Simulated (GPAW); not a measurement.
## Pb chain with one Mn atom in line: current against bias, fitted and tested on a withheld row

System: Pb chain with one Mn atom in line, 10 Pb and 1 Mn in the cell. Cell as run: a = 9.000, b = 9.000, c = 31.360 Å, angles 90.0, 90.0, 90.0°, 11 atoms. From the study “A Pb chain with one Mn atom in line: transmission at several levels”.

Method: GPAW LCAO, PAW setups; Landauer transmission from Green's functions with principal layers (ASE), zero bias; GPAW LCAO, PAW setups; Landauer transmission from Green's functions with principal layers (ASE), zero bias (GPAW 26.7.0). Settings shared by all rows: DZP basis, PBE, grid spacing 0.18 Å, smearing width 0.1 eV, energies (-3, 3, 0.075) eV, broadening 0.0001 eV, 1×1×3 SCF mesh, 13 k-points along the leads, period 8.7 Å, temperature 200 K, collinear spin, starting moments 0 0 0 0 0 4 0 0 0 0 0 μB. The geometry was built from estimated bond lengths and not relaxed, so the numbers describe this model structure. Spin-orbit coupling is left out, which matters for the heavy atoms here. The currents use the zero-bias T(E) throughout, which holds only while the bias is small against the distance to the nearest feature. One magnetic start was tried; another order may lie lower.

Current through one cell, from the zero-bias transmission. not self-consistent under bias; the bias window is split evenly.

The table, with one value held back:

| bias (V) | current (μA) |
| --- | --- |
| 0.1 | 10.5 |
| 0.2 | 21.3 |
| 0.5 | 56.1 |
| 1 | 125.5 |
| 1.5 | ? |
| 2 | 252.9 |

**Question.** What current should the row at bias = 1.5 V hold? Fit a suitable law to the other rows.

**Law.** With a transmission fixed at zero bias and a window split evenly, the current is odd in the bias: the first term is the conductance and the next ones follow the change of the transmission across the window. In symbols, I = c1 V + c3 V³ + c5 V⁵, with current in μA.

**Fit.** Least squares on 5 rows gives c1 = 106.259, c3 = 23.994 and c5 = -4.7366.

| bias (V) | computed | fit | computed − fit |
| --- | --- | --- | --- |
| 0.1 | 10.5 | 10.65 | -0.15 |
| 0.2 | 21.3 | 21.44 | -0.14 |
| 0.5 | 56.1 | 55.98 | 0.12 |
| 1 | 125.5 | 125.52 | -0.02 |
| 2 | 252.9 | 252.90 | 0.00 |

In this fit the linear term is a conductance of 1.37 G₀ (G₀ = 77.48 μS).

**Prediction.** At bias = 1.5 V the law predicts 204.40 μA. The computed value is 197.1 μA, 7.30 below the prediction (3.6 % of it). The row lies between fitted rows, so this is an interpolation. The miss is 68 times the rms residual of the fit, 0.11.

So the prediction fails: the law follows the fitted rows but not this one.

Cost of the run (GPAW, transmission, PBE, LCAO, spin-polarised, MnPb10, 11 atoms, k-mesh 1×1×3, basis dzp, transverse mesh 1×1): 3.4 min of wall time on 1 thread of Intel Xeon Platinum 8488C (Sapphire Rapids), shared host.

[Hosts, paths, dates, database ids (printed as entryN), source tags and the programs' standing remarks are cut or masked in the printed files.]
